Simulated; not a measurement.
## The puckered PAs monolayer under a gate

Wanted: Fermi level and gate voltage of the puckered PAs monolayer as it is charged.

Main program and level: unnamed code; plane-wave DFT, r2SCAN-D4, built-in PAW, in the first sound run; inputs show where later runs differ.

## 1. Starting point

The cell holds 4 atoms: 2 P and 2 As. Its edges and angles: a = 4.690 Å, b = 3.500 Å, c = 35.760 Å, α = 90.0°, β = 90.0°, γ = 90.0°. Vacuum lies along c.

Structure file:

```cif
data_structure
_symmetry_space_group_name_H-M 'P 1'
_symmetry_Int_Tables_number 1
_cell_length_a 4.6900
_cell_length_b 3.5000
_cell_length_c 35.7600
_cell_angle_alpha 90.000
_cell_angle_beta 90.000
_cell_angle_gamma 90.000
_cell_volume 587.00
loop_
_atom_site_label
_atom_site_type_symbol
_atom_site_fract_x
_atom_site_fract_y
_atom_site_fract_z
_atom_site_occupancy
P1 P 0.09000 0.00000 0.46700 1
As2 As 0.41000 0.50000 0.46980 1
As3 As 0.91000 0.00000 0.53020 1
P4 P 0.59000 0.50000 0.53300 1
```

## 2. Relaxation

The starting cell is a guess, so the in-plane lattice and the atoms are relaxed first, with the slab cut off from its images along the normal.

input.yaml

```yaml
crystal:
  lattice:
    - [4.69, 0.0, 0.0]
    - [0.0, 3.5, 0.0]
    - [0.0, 0.0, 35.7600000002]
  atoms:
    - { symbol: P, position: [0.09, 0.0, 0.4670022371] }
    - { symbol: As, position: [0.41, 0.5, 0.4697986577] }
    - { symbol: As, position: [0.91, 0.0, 0.5302013423] }
    - { symbol: P, position: [0.59, 0.5, 0.5329977629] }
  periodic: [true, true, false]
kpoints:
  mp_grid: { grid: [8, 10, 1] }
hamiltonian:
  xc: r2scan
  dispersion: d4
scf:
  occupations: { method: fermi_dirac, width: 0.05 }
  convergence: { dr2_threshold: 1.0e-09 }
relax:
  f_tol: 0.004
  max_steps: 90
  cell: {}
output:
  write_potential: true
  write_density: true
  volumetric_format: npy
```

Started as:

```
$ dft run input.yaml --threads 4 --pin off --max-ram 12288MiB --backend cpu --events-out ev --progress --plain --runs-dir out
```

Numbers of over 12 decimals in the logs are rounded to 6 here.

Log:

```text
Warning: relax.cell: scf.convergence.dr2_threshold = 1e-9 eV is looser than the 2.61832196871e-10 eV advised for a relaxation that steers and ends on the stress (1e-10 eV for each atom of the cell: 4, times the square of relax.cell.stress_2d_tol = 0.05 N/m over 12.4 Å (the atoms' height at the walk's start and 5 Å past either face), 4.045e-2 GPa, over a crystal's default 0.05). What an SCF threshold leaves in a stress goes as its square root, and in the free energy as the threshold itself, and one threshold admits the most on a small cell: [figures from the program's tests cut] Set scf.convergence.dr2_threshold to 2.61832196871e-10 eV or tighter. [rest of the remark cut]
Engine: dft, aarch64-unknown-linux-gnu
Pseudopotentials: kind: paw
Pseudopotential: P, paw, valence charge 5, recommended cutoff 500 eV (meta_gga), P.paw
Pseudopotential: As, paw, valence charge 15, recommended cutoff 500 eV (meta_gga), As.paw
Functional definition: r2SCAN
  parameter k0 = 0.174
  parameter k1 = 0.065
  parameter a1 = 4.9479
  exchange = r2scan_x(k0 = k0, k1 = k1, a1 = a1)
  correlation = r2scan_c
Crystal: 4 atoms, lattice volume = 587.000 Å³
Basis set: ecut = 500 eV, 14979 PW (Γ), exchange–correlation on 144×108×1080 points (64 copies of the dense FFT grid, shifted against one another)
Bands: 24, of which v1, the nominal top of the filled ones, is band 20 counted from 1 (19 counted from 0)
Symmetry: 4 space group operations
Space group: Pmn21 (ITA 31), of the structure as read, at distance tolerance 8.4e-5 Å
k-points: 30 of 80 (time reversal used)
Non-local potential: P, projectors of the file, l = 0: 2, l = 1: 2, l = 2: 2
Non-local potential: As, projectors of the file, l = 0: 2, l = 1: 2, l = 2: 3, l = 3: 1
PAW form: soft (Blöchl's): semilocal exchange-correlation on the pseudo side does not see the compensation charge
PAW frozen core: P, regenerated for the run's functional (the file was generated under x = pbe(κ = 0.804, μ = 0.219515), c = pbe(β = 0.066725))
PAW frozen core: As, regenerated for the run's functional (the file was generated under x = pbe(κ = 0.804, μ = 0.219515), c = pbe(β = 0.066725))
PAW one-centre angular grid: P, 302 points (default); XC on 160 Gauss nodes
PAW one-centre angular grid: As, 590 points (default); XC on 160 Gauss nodes
Initial density: superposition of atomic densities (neutral atoms: chi_scale 0, normalization atom), corrected by the library's trained network
Initial wavefunctions: pseudopotential atomic-orbital guess
Functional: x = r2scan, c = r2scan; τ floored in thin density (d = 2e-4 eV/Å³)
SCF iter   1: F=—  HF=-11247.377966 eV  |F-HF|=—  |Δ(HF+E_count)|=         —  Δρ=2.27e-3  dr2=5.25e-2  dr2_τ=1.61e-2  ethr=1.77e-3  ⟨swp⟩=10.9  Hψ=4496  notcnv=0
preconditioner: auto → Resta (q_TF=auto, 1.744 Å⁻¹)  ε∞=1.6  [insulator: Δε(μ)=0.836 eV  Ē_g=9.085 eV  σ=0.050 eV  W_gap=1.00  n_scr=44 (ndim 8)  ℏωp=6.9 eV  f_vac=0.814  D(μ)=0.00/eV (n_scr^D=0)  ε∞_Penn≈1.6  vacuum switching on, ρ_ref=6.0e-3 e/Å³]
SCF iter   2: F=—  HF=-11247.384955 eV  |F-HF|=—  |Δ(HF+E_count)|=   6.99e-3  Δρ=8.49e-4  dr2=3.31e-3  dr2_τ=2.63e-4  ethr=1.31e-4  ⟨swp⟩=4.2  Hψ=2104  notcnv=0
SCF iter   3: F=—  HF=-11247.385635 eV  |F-HF|=—  |Δ(HF+E_count)|=   6.80e-4  Δρ=4.20e-4  dr2=6.35e-4  dr2_τ=1.07e-5  ethr=8.28e-6  ⟨swp⟩=3.0  Hψ=1195  notcnv=0
SCF iter   4: F=—  HF=-11247.386053 eV  |F-HF|=—  |Δ(HF+E_count)|=   4.18e-4  Δρ=8.55e-5  dr2=5.29e-5  dr2_τ=3.04e-6  ethr=1.59e-6  ⟨swp⟩=2.3  Hψ=1055  notcnv=0
SCF iter   5: F=—  HF=-11247.386068 eV  |F-HF|=—  |Δ(HF+E_count)|=   1.44e-5  Δρ=1.81e-5  dr2=2.19e-6  dr2_τ=7.77e-8  ethr=1.32e-7  ⟨swp⟩=3.3  Hψ=1354  notcnv=0
SCF iter   6: F=—  HF=-11247.386023 eV  |F-HF|=—  |Δ(HF+E_count)|=   4.48e-5  Δρ=5.66e-6  dr2=1.88e-7  dr2_τ=6.22e-9  ethr=5.48e-9  ⟨swp⟩=2.6  Hψ=1416  notcnv=0
SCF iter   7: F=—  HF=-11247.386023 eV  |F-HF|=—  |Δ(HF+E_count)|=   1.54e-7  Δρ=2.63e-6  dr2=3.44e-8  dr2_τ=7.97e-10  ethr=4.69e-10  ⟨swp⟩=3.0  Hψ=1509  notcnv=0
SCF iter   8: F=—  HF=-11247.386023 eV  |F-HF|=—  |Δ(HF+E_count)|=   8.56e-8  Δρ=4.33e-7  dr2=1.31e-9  dr2_τ=2.52e-11  ethr=8.60e-11  ⟨swp⟩=2.9  Hψ=1172  notcnv=0
SCF iter   9: F=-11247.386023 eV  HF=-11247.386023 eV  |F-HF|=1.13e-10  |Δ(HF+E_count)|=   4.81e-9  Δρ=6.65e-8  dr2=3.94e-11  dr2_τ=6.00e-13  ethr=2.50e-12  ⟨swp⟩=11.9  Hψ=5054  notcnv=0
SCF 1 converged in 9 iterations: F = -11247.386023 eV  dr2 = 3.94e-11
  greatest PAW one-centre occupation: 0.999 electrons in one spin orbital (limit 2), on the As atom at site 1 (counted from 0), in its partial waves of l = 2
relax step   1: F+E_penalty+E_count = -11247.38602298 eV  Δ(F+E_penalty+E_count) = +0.000e0 eV  max|allowed force component| = 8.072e-1 eV/Å  Δτ_max = 0.0000 Å  P = +0.553 N/m  Ω = 587.000 Å³  fix = [c, alpha, beta]  reactions: c +0.000 N/m  (9 SCF iters, accepted)
Crystal: 4 atoms, lattice volume = 572.001 Å³
Basis set: ecut = 500 eV, 14607 PW (Γ), exchange–correlation on 144×108×1080 points (64 copies of the dense FFT grid, shifted against one another)
Initial density: handed on by an earlier stage of this run
Initial wavefunctions: those handed on with the density
iter 1 solved again at ethr=4.48e-5 eV; its pass at ethr=3.10e-3 eV (dr2=1.79e-2 eV) is discarded
SCF iter   1: F=—  HF=-11247.455461 eV  |F-HF|=—  |Δ(HF+E_count)|=         —  Δρ=2.09e-3  dr2=1.87e-2  dr2_τ=1.87e-2  ethr=4.48e-5  ⟨swp⟩=2.9  Hψ=5670  notcnv=0
preconditioner: auto → Resta (q_TF=auto, 1.751 Å⁻¹)  ε∞=1.6  [insulator: Δε(μ)=0.926 eV  Ē_g=9.070 eV  σ=0.050 eV  W_gap=1.00  n_scr=44 (ndim 8)  ℏωp=6.9 eV  f_vac=0.812  D(μ)=0.00/eV (n_scr^D=0)  ε∞_Penn≈1.6  vacuum switching on, ρ_ref=6.0e-3 e/Å³]
SCF iter   2: F=—  HF=-11247.464000 eV  |F-HF|=—  |Δ(HF+E_count)|=   8.54e-3  Δρ=1.13e-3  dr2=3.82e-3  dr2_τ=8.52e-5  ethr=4.48e-5  ⟨swp⟩=2.1  Hψ=1152  notcnv=0
SCF iter   3: F=—  HF=-11247.465351 eV  |F-HF|=—  |Δ(HF+E_count)|=   1.35e-3  Δρ=3.73e-4  dr2=7.23e-4  dr2_τ=2.58e-5  ethr=9.54e-6  ⟨swp⟩=2.8  Hψ=1168  notcnv=0
SCF iter   4: F=—  HF=-11247.465385 eV  |F-HF|=—  |Δ(HF+E_count)|=   3.46e-5  Δρ=7.21e-5  dr2=3.00e-5  dr2_τ=9.86e-7  ethr=1.81e-6  ⟨swp⟩=2.8  Hψ=1228  notcnv=0
SCF iter   5: F=—  HF=-11247.465396 eV  |F-HF|=—  |Δ(HF+E_count)|=   1.06e-5  Δρ=1.61e-5  dr2=1.64e-6  dr2_τ=3.62e-8  ethr=7.51e-8  ⟨swp⟩=3.3  Hψ=1434  notcnv=0
SCF iter   6: F=—  HF=-11247.465351 eV  |F-HF|=—  |Δ(HF+E_count)|=   4.46e-5  Δρ=5.29e-6  dr2=2.25e-7  dr2_τ=5.49e-9  ethr=4.10e-9  ⟨swp⟩=3.0  Hψ=1290  notcnv=0
[...]
SCF iter   7: F=—  HF=-11247.481569 eV  |F-HF|=—  |Δ(HF+E_count)|=  8.55e-10  Δρ=4.57e-7  dr2=1.10e-9  dr2_τ=4.30e-11  ethr=7.46e-11  ⟨swp⟩=2.6  Hψ=1065  notcnv=0
SCF iter   8: F=-11247.481569 eV  HF=-11247.481569 eV  |F-HF|=3.26e-10  |Δ(HF+E_count)|=   2.95e-9  Δρ=1.24e-7  dr2=1.17e-10  dr2_τ=3.59e-12  ethr=2.50e-12  ⟨swp⟩=11.7  Hψ=5437  notcnv=0
SCF 3 converged in 8 iterations: F = -11247.481569 eV  dr2 = 1.17e-10
relax step   3: F+E_penalty+E_count = -11247.48156873 eV  Δ(F+E_penalty+E_count) = -1.622e-2 eV  max|allowed force component| = 1.128e-1 eV/Å  Δτ_max = 0.0245 Å  P = +0.200 N/m  Ω = 577.682 Å³  energy of the carried Pulay correction = +1.445e-4 eV  fix = [c, alpha, beta]  reactions: c +0.000 N/m  (8 SCF iters, accepted)
[...]
relax step   4: F+E_penalty+E_count = -11247.48637978 eV  Δ(F+E_penalty+E_count) = -4.811e-3 eV  max|allowed force component| = 9.635e-2 eV/Å  Δτ_max = 0.0251 Å  P = -0.088 N/m  Ω = 581.759 Å³  energy of the carried Pulay correction = +8.102e-5 eV  fix = [c, alpha, beta]  reactions: c -0.000 N/m  (8 SCF iters, accepted)
[...]
relax step   5: F+E_penalty+E_count = -11247.48863077 eV  Δ(F+E_penalty+E_count) = -2.251e-3 eV  max|allowed force component| = 1.288e-2 eV/Å  Δτ_max = 0.0192 Å  P = +0.018 N/m  Ω = 579.411 Å³  energy of the carried Pulay correction = +1.175e-4 eV  fix = [c, alpha, beta]  reactions: c -0.000 N/m  (7 SCF iters, accepted)
[...]
relax step   6: F+E_penalty+E_count = -11247.48873707 eV  Δ(F+E_penalty+E_count) = -1.063e-4 eV  max|allowed force component| = 6.581e-3 eV/Å  Δτ_max = 0.0024 Å  P = +0.020 N/m  Ω = 578.358 Å³  energy of the carried Pulay correction = +1.340e-4 eV  fix = [c, alpha, beta]  reactions: c +0.000 N/m  (6 SCF iters, accepted)
[...]
relax step   7: F+E_penalty+E_count = -11247.48873054 eV  Δ(F+E_penalty+E_count) = +6.529e-6 eV  max|allowed force component| = 4.694e-3 eV/Å  Δτ_max = 0.0013 Å  P = -0.022 N/m  Ω = 578.839 Å³  energy of the carried Pulay correction = +1.265e-4 eV  fix = [c, alpha, beta]  reactions: c -0.000 N/m  (5 SCF iters, accepted)
[...]
relax step   8: F+E_penalty+E_count = -11247.48874434 eV  Δ(F+E_penalty+E_count) = -1.379e-5 eV  max|allowed force component| = 2.397e-5 eV/Å  Δτ_max = 0.0005 Å  P = -0.002 N/m  Ω = 578.526 Å³  energy of the carried Pulay correction = +1.314e-4 eV  fix = [c, alpha, beta]  reactions: c -0.000 N/m  (5 SCF iters, accepted)
Initial wavefunctions: pseudopotential atomic-orbital guess (no wavefunctions were taken with the density)
iter 1 solved again at ethr=6.70e-7 eV; its pass at ethr=3.10e-3 eV (dr2=2.68e-4 eV) is discarded
SCF iter   1: F=—  HF=-11247.488659 eV  |F-HF|=—  |Δ(HF+E_count)|=         —  Δρ=3.06e-6  dr2=9.51e-9  dr2_τ=2.83e-8  ethr=6.70e-7  ⟨swp⟩=5.1  Hψ=7091  notcnv=0
eigensolver tolerance schedule: the retry pair's looser diagonalisation over-reported the residual by 28166.89 of it (diagonalisation noise at an unbounded share of the residual, at the tolerance the schedule requests for it); recorded, not acted on — ethr = c·dr2/N_el stays at c = 1.0e-1
preconditioner: auto → Resta (q_TF=auto, 1.748 Å⁻¹)  ε∞=1.6  [insulator: Δε(μ)=1.057 eV  Ē_g=9.066 eV  σ=0.050 eV  W_gap=1.00  n_scr=44 (ndim 8)  ℏωp=6.9 eV  f_vac=0.814  D(μ)=0.00/eV (n_scr^D=0)  ε∞_Penn≈1.6  vacuum switching on, ρ_ref=6.0e-3 e/Å³]
SCF iter   2: F=—  HF=-11247.488612 eV  |F-HF|=—  |Δ(HF+E_count)|=   4.68e-5  Δρ=1.67e-6  dr2=7.66e-9  dr2_τ=1.97e-9  ethr=2.38e-11  ⟨swp⟩=5.5  Hψ=2726  notcnv=0
SCF iter   3: F=-11247.488612 eV  HF=-11247.488612 eV  |F-HF|=8.10e-9  |Δ(HF+E_count)|=   1.12e-8  Δρ=9.88e-7  dr2=9.90e-10  dr2_τ=6.89e-10  ethr=2.50e-12  ⟨swp⟩=12.8  Hψ=6298  notcnv=0
SCF 9 converged in 3 iterations: F = -11247.488612 eV  dr2 = 9.90e-10
  Residual-converged pass: ⟨swp⟩=1.1  Hψ=842  notcnv=0  max |occ|·‖R‖ = 7.1e-9 eV (tolerance 1.0e-8 eV)  dr2=9.90e-10  dr2_τ=6.89e-10  dr2_onsite=3.50e-10  max |Δocc| = 3.1e-14
relax step   9: F+E_penalty+E_count = -11247.48861193 eV  Δ(F+E_penalty+E_count) = +1.324e-4 eV  max|allowed force component| = 4.379e-5 eV/Å  Δτ_max = 0.0000 Å  P = -0.002 N/m  Ω = 578.526 Å³  fix = [c, alpha, beta]  reactions: c -0.000 N/m  stress off target by 2.43e-3 N/m on what of the cell is left free  SCF on the basis re-selected at this cell (its energy is not comparable with the rows above)  (3 SCF iters)
basis re-selected at this cell: Δ(F+E_penalty+E_count) = +1.324e-4 eV, ΔP = -0.000 N/m vs the last step (what re-selecting the basis moved, of the pressure what is left beyond the Pulay correction that the steps carried, after the strain that the cell walked since its last selection, with what the two solves' SCF thresholds leave and, on support functions, any second-order correction that the steps lacked; it is no m [...]
WARN: The output density's exchange-correlation potential varies sharply where the density is thin. Do not read a vacuum level from v_tot or v_xc, or from such a field of the output density. On a cell that repeats whose density bears no net charge and no dipole along the vacuum's axis use v_es (v_loc + v_h of the components); under efield.dipole_correction with no amplitude use v_es + v_field, which holds any externa [...]
SCF converged after 3 iterations
Free energy (F): -11247.488612 eV
Harris-Foulkes:  -11247.488612 eV  (|F-HF|=8.10e-9)
Internal energy: -11247.488611 eV  (E = F + TS)
E sigma→0 (E₀):  -11247.488611 eV
Entropy (-TS):   -0.000001 eV (-0.000 meV/atom)
Fermi energy:    -4.486158 eV
--- Per-component energies (eV) ---
  E_band       = -1054.295831
  E_kinetic    = 343.052041
  E_local      = -71368.813321  (includes V_loc(G=0)·N_el)
  E_nonlocal   = -1272.859366
  E_hartree    = 35550.604932
  E_xc         = -263.462451
  E_vxc        = -297.302531  (∫ρ·V_xc dr)
  E_paw        = -4846.530982  (= ΣΔE_a)
  E_vpaw       = 425.134215  (= ΣTr[D̂ρ^β])
  E_aug_tail   = -0.000011  (compensation charges beyond the density's cutoff)
  E_vtau       = 15.283713  (kinetic-family band-sum trace: ∫τ·v_τ [+ j·A + Jᵃ·Aᵃ] dr)
  E_ewald      = 30613.964227
  E_disp       = -0.347179  (pairwise vdW)
  E_core_change = -3.096500  (= ΣΔE_core)
  E_smearing   = -0.000001  (= −TS)
  E_closure    = 0.000000  (closes the sum)
  Σ components = -11247.488612   (vs F -11247.488612, Δ=0.00e0)
--- Forces (eV/Å), atoms counted from 1 ---
  atom   1  P      0.00000868    -0.00000000    -0.00004379
  atom   2  As    -0.00000500     0.00000000     0.00000830
  atom   3  As    -0.00000500     0.00000000    -0.00000830
  atom   4  P      0.00000868    -0.00000000     0.00004379
  max |Σ_I F_I| component: 7.36e-6 eV/Å
--- 2D stress c σ (N/m, compression-positive) ---
       -0.002431      -0.000000       0.000000
       -0.000000      -0.000986       0.000000
        0.000000       0.000000      -0.000000
  P = ½ c Tr σ = -0.0017 N/m
--- Band table (eV; the first three rows and the last of 30) ---
  k-point 0: bands = [... 16 lower, -8.1765, -6.6459, -6.4956, -5.0207, -3.9636, -2.8628, -2.1180, -1.4839]
  k-point 1: bands = [... 16 lower, -8.7087, -7.0633, -6.5986, -5.0847, -3.8557, -2.0899, -1.9647, -1.3440]
  k-point 2: bands = [... 16 lower, -8.8894, -7.7580, -6.5309, -5.3195, -3.5413, -3.0947, -0.9867, -0.7836]
  k-point 29: bands = [... 16 lower, -9.6397, -9.6397, -6.2991, -6.2991, -2.2305, -2.2305, -0.6222, -0.6222]
  the weakly bound empty levels are not read free of the cell's end (no_gap_told)
--- Relaxed structure (8 steps of the walk, 8 accepted, 1 SCFs on fresh bases) ---
  F+E_penalty+E_count = -11247.48861193 eV   max|allowed force component| = 4.379e-5 eV/Å   (the final SCF, on the basis selected at the relaxed cell)
  cell:  # Å, volume = 578.5264 Å³
    - [4.673752, 0, 0]
    - [0, 3.461465, 0]
    - [0, 0, 35.7600000002]
  atoms:
    - { symbol: P, position: [0.081282, 0, 0.469900] }
    - { symbol: As, position: [0.418718, 0.500000, 0.467573] }
    - { symbol: As, position: [0.918718, 0, 0.532427] }
    - { symbol: P, position: [0.581282, 0.500000, 0.530100] }
```

Run time: 3.6 min. Hardware: 4 threads of Arm Neoverse V1, shared host; peak memory 2.1 GiB; 14 min of CPU time.

The steps of the relaxation:

| step | energy less that of the first step (eV) | largest force component (eV/Å) | volume (Å³) |
| --- | --- | --- | --- |
| 1 | 0.0000 | 0.8072 | 587.00 |
| 2 | -0.0793 | 0.2339 | 572.00 |
| 3 | -0.0955 | 0.1128 | 577.68 |
| 4 | -0.1004 | 0.0963 | 581.76 |
| 5 | -0.1026 | 0.0129 | 579.41 |
| 6 | -0.1027 | 0.0066 | 578.36 |
| 7 | -0.1027 | 0.0047 | 578.84 |
| 8 | -0.1027 | 0.0000 | 578.53 |
| 9* | -0.1026 | 0.0000 | 578.53 |

Relaxation steps marked * repeat the geometry before them on a plane-wave basis chosen anew for their cell, so energy and pressure can jump there.

Forces are held to the 4 operations that the run works with; a distortion that breaks them can't arise in this run.

| cell as run | before | after | change |
| --- | --- | --- | --- |
| a (Å) | 4.690 | 4.674 | -0.3 % |
| b (Å) | 3.500 | 3.461 | -1.1 % |

The atoms that moved most (Å, along periodic axes as changes of fractional coordinates times the final cell, across vacuum about the mean position):

| atom | dx | dy | dz | length |
| --- | --- | --- | --- | --- |
| P4 | -0.041 | 0.000 | -0.104 | 0.111 |
| P1 | -0.041 | 0.000 | 0.104 | 0.111 |
| As3 | 0.041 | 0.000 | 0.080 | 0.089 |
| As2 | 0.041 | 0.000 | -0.080 | 0.089 |

The relaxed structure:

```xyz
4
Lattice="4.6738 0.0000 0.0000 0.0000 3.4615 0.0000 0.0000 0.0000 35.7600" Properties=species:S:1:pos:R:3
P     0.3799    0.0000   16.8036
As    1.9570    1.7307   16.7204
As    4.2939    0.0000   19.0396
P     2.7168    1.7307   18.9564
```

The lattice constant a goes from 4.690 to 4.674 Å.

[end of part 1 of 3]

[Logs are printed without paths, hosts, clocks, repeated set-up lines and the standing remarks that a program may print on its own settings, such as how far it seeks lower states.]

[Hosts, paths, dates, database ids (printed as entryN), source tags and the programs' standing remarks are cut or masked in the printed files.]

[Maps of the electrostatic potential energy from the program leave out the sawtooth potential of an applied field or a dipole correction, so their vacuum need not be flat; planar profiles and work functions include it.]
